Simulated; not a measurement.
# Simulated STM of Pd(100)-p(2x2)-P, hollow site, part 2 of 4

What would an STM show on Pd(100)-p(2x2)-P, hollow site at several biases?

Plane-wave DFT, r2SCAN, built-in PAW (the session's first sound run).

So far, work function, upper face (eV): step 2 (relaxation) 5.24.

## (3) Images and spectra

This step: plane-wave DFT, r2SCAN, built-in PAW; Tersoff-Hamann images.

In the Tersoff-Hamann model the current follows the density of the states between the Fermi level and the bias, at the tip's place. That density is a faint tail, so the mesh is dense, empty bands are added and converged tightly, and narrow windows give the spectrum.

Input file input.yaml:

```yaml
crystal:
  lattice:
    - [5.5012907576, 0.0, 0.0]
    - [0.0, 5.5012907576, 0.0]
    - [0.0, 0.0, 24.4194996056]
  atoms:
    - { symbol: Pd, position: [0.25, 0.25, 0.3480824807] }
    - { symbol: Pd, position: [0.25, 0.75, 0.3480824807] }
    - { symbol: Pd, position: [0.75, 0.25, 0.3480824807] }
    - { symbol: Pd, position: [0.75, 0.75, 0.3480824807] }
    - { symbol: Pd, position: [0.0, 0.0, 0.4277319425] }
    - { symbol: Pd, position: [0.0, 0.5, 0.4277319425] }
    - { symbol: Pd, position: [0.5, 0.0, 0.4277319425] }
    - { symbol: Pd, position: [0.5, 0.5, 0.4277319425] }
    - { symbol: Pd, position: [0.25, 0.25, 0.5079501777] }
    - { symbol: Pd, position: [0.25, 0.75, 0.5086573758] }
    - { symbol: Pd, position: [0.75, 0.25, 0.5086573758] }
    - { symbol: Pd, position: [0.75, 0.75, 0.5084967995] }
    - { symbol: Pd, position: [-0.0052417236, -0.0052417236, 0.5915162099] }
    - { symbol: Pd, position: [-0.0052417236, 0.5052417236, 0.5915162099] }
    - { symbol: Pd, position: [0.5052417236, -0.0052417236, 0.5915162099] }
    - { symbol: Pd, position: [0.5052417236, 0.5052417236, 0.5915162099] }
    - { symbol: P, position: [0.25, 0.25, 0.6333290681] }
kpoints:
  mp_grid: { grid: [12, 12, 1] }
hamiltonian:
  xc: r2scan
scf:
  occupations: { method: fermi_dirac, width: 0.05 }
  convergence: { dr2_threshold: 1.0e-09 }
  n_extra_bands: 33
efield:
  axis: 3
  dipole_correction: true
  ramp_position: 0.97
  ramp_width: 0.06
output:
  band_densities:
    - { e_range: [-0.05, 0] }
    - { e_range: [-0.4, 0] }
    - { e_range: [-1.2, 0] }
    - { e_range: [0, 0.05] }
    - { e_range: [0, 0.4] }
    - { e_range: [0, 1.2] }
    - { e_range: [-2.0, -1.8] }
    - { e_range: [-1.8, -1.6] }
    - { e_range: [-1.6, -1.4] }
    - { e_range: [-1.4, -1.2] }
    - { e_range: [-1.2, -1.0] }
    - { e_range: [-1.0, -0.8] }
    - { e_range: [-0.8, -0.6] }
    - { e_range: [-0.6, -0.4] }
    - { e_range: [-0.4, -0.2] }
    - { e_range: [-0.2, 0.0] }
    - { e_range: [0.0, 0.2] }
    - { e_range: [0.2, 0.4] }
    - { e_range: [0.4, 0.6] }
    - { e_range: [0.6, 0.8] }
    - { e_range: [0.8, 1.0] }
    - { e_range: [1.0, 1.2] }
    - { e_range: [1.2, 1.4] }
    - { e_range: [1.4, 1.6] }
    - { e_range: [1.6, 1.8] }
    - { e_range: [1.8, 2.0] }
  band_residual_tolerance: 0.0001
  dos: { projected: true, e_range: [-5, 4] }
  write_potential: true
  write_density: true
  volumetric_format: npy
```

Command:

```
dft run input.yaml --threads 4 --pin off --max-ram 12288MiB --backend cpu --events-out ev --progress --plain --runs-dir out
```

Numbers of over 12 decimals in the logs are rounded to 6 here.

The log of the run:

```text
[...]
Crystal: 17 atoms, lattice volume = 739.037 Å³
Basis set: ecut = 500 eV, 18693 PW (Γ), exchange–correlation on 180×180×720 points (64 copies of the dense FFT grid, shifted against one another)
Bands: 180, of which v1, the nominal top of the filled ones, is band 147 counted from 1 (146 counted from 0)
Symmetry: 8 space group operations
[...]
k-points: 28 of 144
[...]
SCF iter   1: F=—  HF=-112527.246054 eV  |F-HF|=—  |Δ(HF+E_count)|=         —  Δρ=1.30e-2  dr2=2.16e0  dr2_τ=1.87e-1  ethr=1.77e-3  p=0.025 e·Å  D=6.18e-3 V/Å  ΔV_dip=-0.15 eV  dr2_dipole=3.05e-1  V_vac-E_F(+/−)=5.11/5.27 eV  ⟨swp⟩=8.2  Hψ=23167  notcnv=0  defer=339
[...]
SCF iter  20: F=-112527.325847 eV  HF=-112527.325847 eV  |F-HF|=4.37e-11  |Δ(HF+E_count)|=   1.14e-9  Δρ=1.53e-7  dr2=3.64e-10  dr2_τ=1.25e-11  ethr=1.00e-12  p=-0.030 e·Å  D=-7.31e-3 V/Å  ΔV_dip=0.18 eV  dr2_dipole=1.23e-11  V_vac-E_F(+/−)=5.23/5.05 eV  ⟨swp⟩=9.8  Hψ=15135  notcnv=0
SCF 1 converged in 20 iterations: F = -112527.325847 eV  dr2 = 3.64e-10
[...]
SCF converged after 20 iterations
[...]
Free energy (F): -112527.325847 eV
[...]
Internal energy: -112527.098959 eV  (E = F + TS)
E sigma→0 (E₀):  -112527.212403 eV
Entropy (-TS):   -0.226888 eV (-13.346 meV/atom)
Fermi energy:    3.071633 eV
Dipole field:    D = -0.007308 V/Å  (p = -0.029849 e·Å, saw-weighted, corrected)
Work function:   Φ+ = 5.2318 eV   Φ− = 5.0533 eV
[...]
--- Band table (eV; the first three rows and the last of 28) ---
  k-point 0: bands = [... 143 lower, 3.0868, 3.2349, 3.4511, 3.4537, 3.5293, 3.7608, 4.2466, 4.2466, ... 29 higher]
  k-point 1: bands = [... 143 lower, 3.1014, 3.1708, 3.3857, 3.3925, 3.4774, 3.6907, 4.0663, 4.3076, ... 29 higher]
  k-point 2: bands = [... 143 lower, 3.1274, 3.1278, 3.1608, 3.2022, 3.2475, 3.5196, 3.8113, 3.9919, ... 29 higher]
  k-point 27: bands = [... 143 lower, 2.3767, 2.7433, 2.9329, 2.9329, 2.9962, 3.0394, 3.3098, 3.3098, ... 29 higher]
--- Band densities, each state counted as filled ---
  window                                       electrons  max residual (eV)  cut levels
  e_range: [-0.05, 0]                           1.736111             3.1e-6           0
  e_range: [-0.4, 0]                           13.013889             3.1e-6           0
  e_range: [-1.2, 0]                           40.222222             3.1e-6           0
  e_range: [0, 0.05]                            1.305556             3.0e-6           0
  e_range: [0, 0.4]                             6.180556             1.3e-5           0
  e_range: [0, 1.2]                            10.569444             4.6e-5           0
  e_range: [-2, -1.8]                           5.819444             1.1e-6           0
  e_range: [-1.8, -1.6]                         8.041667             1.1e-6           0
  e_range: [-1.6, -1.4]                         6.319444             1.2e-6           0
  e_range: [-1.4, -1.2]                         5.916667             1.1e-6           0
  e_range: [-1.2, -1]                           7.069444             1.2e-6           0
  e_range: [-1, -0.8]                           6.625000             1.2e-6           0
  e_range: [-0.8, -0.6]                         7.069444             1.2e-6           0
  e_range: [-0.6, -0.4]                         6.444444             1.3e-6           0
  e_range: [-0.4, -0.2]                         6.833333             2.1e-6           0
  e_range: [-0.2, 0]                            6.180556             3.1e-6           0
  e_range: [0, 0.2]                             3.902778             1.1e-5           0
  e_range: [0.2, 0.4]                           2.277778             1.3e-5           0
  e_range: [0.4, 0.6]                           0.902778             2.9e-5           0
  e_range: [0.6, 0.8]                           0.916667             4.6e-5           0
  e_range: [0.8, 1]                             1.180556             1.9e-5           0
  e_range: [1, 1.2]                             1.388889             1.5e-5           0
  e_range: [1.2, 1.4]                           0.833333             1.5e-5           0
  e_range: [1.4, 1.6]                           1.027778             1.7e-5           0
  e_range: [1.6, 1.8]                           1.319444             1.4e-5           0
  e_range: [1.8, 2]                             0.791667             2.1e-5           0
```

It took 10 min on 4 threads of Arm Neoverse V1, shared host; peak memory 7.4 GiB.

In the SCF lines HF is the Harris–Foulkes energy and dr2 the Hartree energy of the density residual, in eV; the loop may stop once dr2 is under the threshold and the program's other checks hold. Hψ counts applications of the Hamiltonian.

Numbers from this step:

```yaml
energy_at_zero_smearing: -112527.2124 eV
work_function_upper_face: 5.232 eV
work_function_lower_face: 5.053 eV
dipole_along_the_normal: -0.02985 e·Å
decay_constant_at_minus_0p05_v: 1.277 Å⁻¹
decay_constant_at_minus_0p4_v: 1.336 Å⁻¹
decay_constant_at_minus_1p2_v: 1.348 Å⁻¹
decay_constant_at_plus_0p05_v: 1.320 Å⁻¹
decay_constant_at_plus_0p4_v: 1.294 Å⁻¹
decay_constant_at_plus_1p2_v: 1.248 Å⁻¹
step_between_the_vacuum_levels: 0.1785 eV
```

Tip height over the top atom over a1 and a2. Constant current at the density 2.292e-06 e/Å^3, sample bias +0.4 V.

Values in Å, 12 rows by 16 columns, each cell a mean:
```
3.92 3.97 4.02 4.05 4.06 4.04 4.00 3.94 3.89 3.82 3.78 3.75 3.75 3.77 3.82 3.87
3.82 3.86 3.89 3.91 3.91 3.90 3.88 3.84 3.81 3.77 3.74 3.73 3.73 3.74 3.77 3.79
3.77 3.79 3.81 3.82 3.82 3.81 3.80 3.78 3.76 3.74 3.73 3.72 3.72 3.73 3.74 3.75
3.77 3.79 3.81 3.83 3.83 3.82 3.81 3.78 3.76 3.74 3.73 3.72 3.72 3.73 3.74 3.76
3.84 3.87 3.91 3.93 3.93 3.92 3.89 3.85 3.82 3.78 3.75 3.73 3.73 3.74 3.77 3.80
3.93 3.99 4.04 4.07 4.08 4.06 4.02 3.96 3.90 3.83 3.78 3.76 3.75 3.78 3.83 3.88
4.04 4.11 4.17 4.20 4.21 4.19 4.14 4.07 3.99 3.90 3.83 3.78 3.78 3.81 3.89 3.97
4.11 4.19 4.26 4.29 4.30 4.28 4.23 4.15 4.06 3.95 3.86 3.81 3.80 3.85 3.94 4.03
4.15 4.23 4.30 4.33 4.34 4.32 4.27 4.19 4.10 3.98 3.88 3.82 3.81 3.87 3.97 4.07
4.14 4.22 4.29 4.32 4.33 4.31 4.26 4.18 4.09 3.97 3.88 3.81 3.81 3.86 3.96 4.06
4.09 4.16 4.23 4.26 4.27 4.25 4.20 4.12 4.04 3.93 3.85 3.80 3.79 3.84 3.92 4.01
4.00 4.07 4.12 4.16 4.16 4.14 4.10 4.03 3.96 3.87 3.81 3.77 3.77 3.80 3.86 3.94
```
Columns: a1 from 0 to 0.978; rows upwards: a2 from 0 to 0.978.

Tip height over the top atom over a1 and a2. Constant current at the density 2.882e-04 e/Å^3, sample bias +1.2 V.

Values in Å, 12 rows by 16 columns, each cell a mean:
```
2.31 2.39 2.47 2.52 2.53 2.50 2.44 2.35 2.26 2.16 2.09 2.05 2.04 2.08 2.15 2.23
2.15 2.19 2.23 2.25 2.26 2.24 2.21 2.17 2.13 2.08 2.04 2.02 2.01 2.04 2.08 2.12
2.06 2.07 2.07 2.07 2.07 2.07 2.07 2.07 2.06 2.03 2.01 1.99 1.99 2.00 2.03 2.05
2.07 2.08 2.08 2.08 2.08 2.08 2.08 2.08 2.06 2.04 2.01 1.99 1.99 2.01 2.03 2.06
2.17 2.22 2.26 2.29 2.29 2.28 2.24 2.19 2.15 2.09 2.05 2.02 2.02 2.04 2.09 2.13
2.33 2.42 2.51 2.55 2.56 2.54 2.48 2.38 2.28 2.17 2.10 2.05 2.05 2.09 2.16 2.25
2.50 2.62 2.72 2.78 2.79 2.76 2.69 2.56 2.43 2.26 2.14 2.07 2.06 2.12 2.25 2.39
2.63 2.76 2.87 2.92 2.93 2.90 2.83 2.69 2.55 2.34 2.18 2.07 2.06 2.15 2.32 2.50
2.69 2.82 2.93 2.98 3.00 2.96 2.89 2.76 2.60 2.38 2.20 2.06 2.05 2.16 2.36 2.55
2.68 2.81 2.92 2.97 2.98 2.95 2.88 2.74 2.59 2.37 2.19 2.07 2.05 2.16 2.35 2.54
2.59 2.72 2.82 2.88 2.89 2.85 2.78 2.65 2.51 2.32 2.17 2.07 2.06 2.14 2.30 2.46
2.44 2.55 2.65 2.70 2.71 2.68 2.61 2.50 2.38 2.23 2.13 2.06 2.06 2.11 2.22 2.34
```
Columns: a1 from 0 to 0.978; rows upwards: a2 from 0 to 0.978.

Tip height over the top atom over a1 and a2. Constant current at the density 1.430e-07 e/Å^3, sample bias -0.05 V.

Ten even steps from '0' (3.96 Å) to '9' (4.09 Å):
```
23333443333222111111222
22222222222222211111222
21111111111122222222222
11110000111111222222211
11000000001111222222211
11000000001111222222211
11000000001111222222211
11100000011111222222211
11111111111112222222221
22222222222222211111222
22333333333222111111222
33444554443322111111122
34556666554332111111123
45567777765432110001123
45678888775432100001123
45789999876432100000123
46789999876532100000124
46789999876532100000124
45789999876432100000123
45678888765432100001123
34567777655432110001123
34455665554322111111123
23344444443322111111222
```
Columns: a1 from 0 to 0.978; rows upwards: a2 from 0 to 0.978.

Tip height over the top atom over a1 and a2. Constant current at the density 3.248e-06 e/Å^3, sample bias -1.2 V.

Ten even steps from '_' (3.70 Å) to '@' (4.33 Å):
```
--==++++********++++====--::......__....::::--
----======++++======----::......______....::::
::::--------==------::::......__________....::
..::::::::::--::::::::......______________....
......::::::::::::........__________________..
............::..........______________________
........::::::::........____________________..
....::::::::::::::::::....________________....
::::::--------------::::....____________......
::----==============--::::....________......::
--====++++++++++++++==----::....____......::--
==++++****####******++==--::::..........::--==
++****####%%%%####****++==--::::......::::--==
++**##%%%%%%%%%%%%##****++==--::......::--==++
**##%%%%@@@@@@@@%%%%##**++==--::....::::--==++
**##%%@@@@@@@@@@@@%%##**++==--::::..::::--==**
**##%%@@@@@@@@@@@@%%%%##++==--::::::::--==++**
**##%%@@@@@@@@@@@@%%%%##++==--::::..::::--++**
**##%%@@@@@@@@@@@@%%##**++==--::::..::::--==**
**####%%@@@@@@@@%%%%##**++==--::....::::--==++
++**####%%%%%%%%%%##**++==--::::......::--==++
++++**############****++==--::........::::--==
==++++************++++==--::::..........::----
```
Columns: a1 from 0 to 0.978; rows upwards: a2 from 0 to 0.978.

Density over a1 and a2. Constant height 4 Å over the top atom, sample bias +0.4 V.

Ten even steps from '_' (1.15 × 1e-6 e/Å³) to '@' (6.19 × 1e-6 e/Å³):
```
..::::::----------::::....__________________..
......::::::::::::......______________________
____..................________________________
__________......______________________________
______________________________________________
______________________________________________
______________________________________________
______________________________________________
____................__________________________
__......::::::::........______________________
....::::--------::::......__________________..
..::----========----::::....______________....
::--====++++++++++==--::....____________....::
--==++****####****++==--::....__________....::
--==++####%%%%%%##**++--::....__________..::--
--++**##%%@@@@@@%%**++==--::..________....::--
==++**%%@@@@@@@@%%##++==--::..________....::--
==++**%%@@@@@@@@%%##++==--::..________....::--
--++**##%%@@@@%%##**++==--::..__________..::--
--==++**##%%%%####**==--::....__________..::::
::--==++********++++==--::....__________....::
::----==++++++++====--::....______________..::
..::::----====------::....________________....
```
Columns: a1 from 0 to 0.978; rows upwards: a2 from 0 to 0.978.

The local density of states 4 A over the top atom by energy, zero at the Fermi level; values in e/(Å³ eV):

| energy (eV) | mean over the cell | over P (atom 17) | over Pd (atom 13) |
| --- | --- | --- | --- |
| -1.90 | 1.2e-6 | 2.6e-6 | 1.2e-6 |
| -1.70 | 1.7e-6 | 5.1e-6 | 1.5e-6 |
| -1.50 | 1.5e-6 | 4.2e-6 | 1.4e-6 |
| -1.30 | 1.8e-6 | 4.1e-6 | 1.7e-6 |
| -1.10 | 3.1e-6 | 6.4e-6 | 3.0e-6 |
| -0.90 | 1.7e-6 | 3.8e-6 | 1.6e-6 |
| -0.70 | 1.6e-6 | 3.6e-6 | 1.6e-6 |
| -0.50 | 5.8e-6 | 1.7e-5 | 5.1e-6 |
| -0.30 | 2.4e-6 | 7.6e-6 | 2.1e-6 |
| -0.10 | 1.7e-6 | 4.1e-6 | 1.6e-6 |
| -0.03 | 2.9e-6 | 3.7e-6 | 2.8e-6 |
| 0.03 | 3.3e-6 | 1.0e-5 | 2.8e-6 |
| 0.10 | 3.4e-6 | 7.8e-6 | 3.1e-6 |
| 0.30 | 8.0e-6 | 2.3e-5 | 7.2e-6 |
| 0.50 | 4.6e-6 | 1.2e-5 | 4.2e-6 |
| 0.70 | 3.6e-6 | 8.0e-6 | 3.5e-6 |
| 0.90 | 4.7e-6 | 1.2e-5 | 4.5e-6 |
| 1.10 | 8.5e-6 | 2.3e-5 | 7.9e-6 |
| 1.30 | 8.7e-6 | 2.1e-5 | 8.4e-6 |
| 1.50 | 1.1e-5 | 2.4e-5 | 1.1e-5 |
| 1.70 | 1.2e-5 | 2.6e-5 | 1.1e-5 |
| 1.90 | 3.6e-6 | 9.1e-6 | 3.2e-6 |

States from 0 to 0.05 eV. Planar mean of the window's density against height over the top atom:

```csv
height over the top atom (Å),planar mean of the window's density (e/Å³)
1.50,1.2e-4
1.75,6.3e-5
2.00,3.3e-5
2.25,1.7e-5
2.50,8.8e-6
2.75,4.5e-6
3.00,2.3e-6
3.25,1.2e-6
3.50,6.1e-7
3.75,3.2e-7
4.00,1.6e-7
4.25,8.4e-8
4.50,4.4e-8
4.75,2.3e-8
5.00,1.2e-8
5.25,6.2e-9
5.50,3.3e-9
5.75,1.7e-9
6.00,9.1e-10
6.25,4.8e-10
6.50,2.5e-10
6.75,1.3e-10
7.00,7.1e-11
```

Projected DOS per atom over height of the atomic layer and energy from the Fermi level. Layers: Pd4 Pd4 Pd4 Pd4 P from below.

Ten even steps from '0' (0.01 states/eV) to '9' (2.79 states/eV), each cell a mean:
```
00000
00000
00001
00000
00000
00002
00003
00003
00002
55412
78631
96651
94761
85681
94581
88791
66771
45561
66671
47550
39841
15532
```
Columns: height of the atomic layer (Å) from 8.5 to 15.5 (not evenly spaced); rows upwards: energy from the Fermi level (eV) from -4.97 to 3.92.

Band density in the ca plane at fractional y = 0.250, with atoms of Pd and P within 0.2 Å of it.

Ten steps, logarithmic in the rise over the least value, from '0' (0.00 × 1e-2 Å⁻³) to '9' (9.92 × 1e-2 Å⁻³), each cell a mean:
```
01232320000002322200000000000000000000000000
13576752000025767520000000000000000000000000
13799973000037999630000000000000000000000000
13699962000036999620000000000000000000000000
13799973000037999630000000000000000000000000
13576752000025767520000000000000000000000000
01232320000002322200000000000000000000000000
01111210000000110000000010000000000000000000
02345531000002444210001111100000000000000000
13588852000015777420001122100000000000000000
13589852000025887420011012100000000000000000
13589852000025887420011012100000000000000000
13578852000015777420001122100000000000000000
02345431000002443210001111100000000000000000
01111210000000110000000010000000000000000000
```
Columns run along c (16.0 Å, from fractional 0.28 to 0.94 of the cell), rows up along a (5.5 Å). Atoms in or near the plane, at fractional coordinates: Pd at (0.35, 0.25), Pd at (0.35, 0.75), Pd at (0.51, 0.25), Pd at (0.51, 0.75), P at (0.63, 0.25).

Band density in the ca plane at fractional y = 0.250, with atoms of Pd and P within 0.2 Å of it.

Values in Å⁻³, 8 rows by 16 columns, each cell a mean:
```
0.01 0.07 0.02 0.00 0.01 0.08 0.02 0.00 0.00 0.00 0.00 0.00 0.00 0.00 0.00 0.00
0.05 0.40 0.14 0.00 0.03 0.44 0.10 0.00 0.00 0.00 0.00 0.00 0.00 0.00 0.00 0.00
0.04 0.30 0.10 0.00 0.03 0.35 0.09 0.00 0.00 0.00 0.00 0.00 0.00 0.00 0.00 0.00
0.01 0.03 0.01 0.01 0.01 0.03 0.01 0.00 0.00 0.00 0.00 0.00 0.00 0.00 0.00 0.00
0.02 0.07 0.02 0.00 0.01 0.08 0.02 0.00 0.01 0.01 0.00 0.00 0.00 0.00 0.00 0.00
0.06 0.41 0.15 0.00 0.05 0.48 0.11 0.00 0.01 0.02 0.00 0.00 0.00 0.00 0.00 0.00
0.04 0.31 0.11 0.00 0.04 0.38 0.09 0.00 0.01 0.02 0.00 0.00 0.00 0.00 0.00 0.00
0.01 0.03 0.01 0.01 0.01 0.03 0.01 0.00 0.00 0.00 0.00 0.00 0.00 0.00 0.00 0.00
```
Columns run along c (16.0 Å, from fractional 0.28 to 0.94 of the cell), rows up along a (5.5 Å). Atoms in or near the plane, at fractional coordinates: Pd at (0.35, 0.25), Pd at (0.35, 0.75), Pd at (0.51, 0.25), Pd at (0.51, 0.75), P at (0.63, 0.25).

(Continued in part 3 of 4.)

[Logs are printed without paths, hosts, clocks, repeated set-up lines and the standing remarks that a program may print on its own settings, such as how far it seeks lower states.]

[Hosts, paths, dates, database ids (printed as entryN), source tags and the programs' standing remarks are cut or masked in the printed files.]
